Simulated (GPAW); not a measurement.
# Calculated records

```
! title: STM contrast on 1T-PbClBr monolayer
! method: GPAW, PAW setups; slab in vacuum (and 1 further level or step)
! program: GPAW 26.7.0
! settings of one run: mode pw, cutoff 400 eV, PBE, k mesh (9, 9), fermi-dirac smearing, smearing width 0.05 eV, nbands 200, dipole on, probe 6.8 Å, height 3 Å, vac 9 Å, STM (-1, 1) V
! cost: 3 runs, 22 min in all on 1 thread of Arm Neoverse V1, shared host (the runs of this entry)
! notes: The levels nearest the Fermi level on the mesh lie 2.89 eV apart, so the slab is gapped there: the smearing puts the Fermi level inside the gap, and from either face the ionisation energy is the work function plus 1.8 eV. Both are Kohn-Sham levels on the mesh, and semilocal gaps are too small, so the affinity tends to come out too large and the ionisation energy too small. The layer’s cell and atoms come from the relaxation; spin-orbit coupling and temperature are left out.
! work function, upper and lower face (Fermi level placed in the gap by the smearing): 5.342 and 5.284 eV
! ionisation energy from the upper face (highest filled level on the mesh): 7.19 eV
! electron affinity from the upper face (lowest empty Kohn-Sham level on the mesh): 4.30 eV
! dipole along the normal: -0.00547 e Å
CELL_PARAMETERS angstrom
4.43089 0.00000 0.00000
-2.21544 3.83727 0.00000
0.00000 0.00000 21.15790
ATOMIC_POSITIONS crystal
Br 0.66667 0.33333 0.42537
Pb 0.00000 0.00000 0.50581
Cl 0.33333 0.66667 0.57463
```

[Logs are printed without paths, hosts, clocks, repeated set-up lines and the standing remarks that a program may print on its own settings, such as how far it seeks lower states.]

[Hosts, paths, dates, database ids (printed as entryN), source tags and the programs' standing remarks are cut or masked in the printed files.]
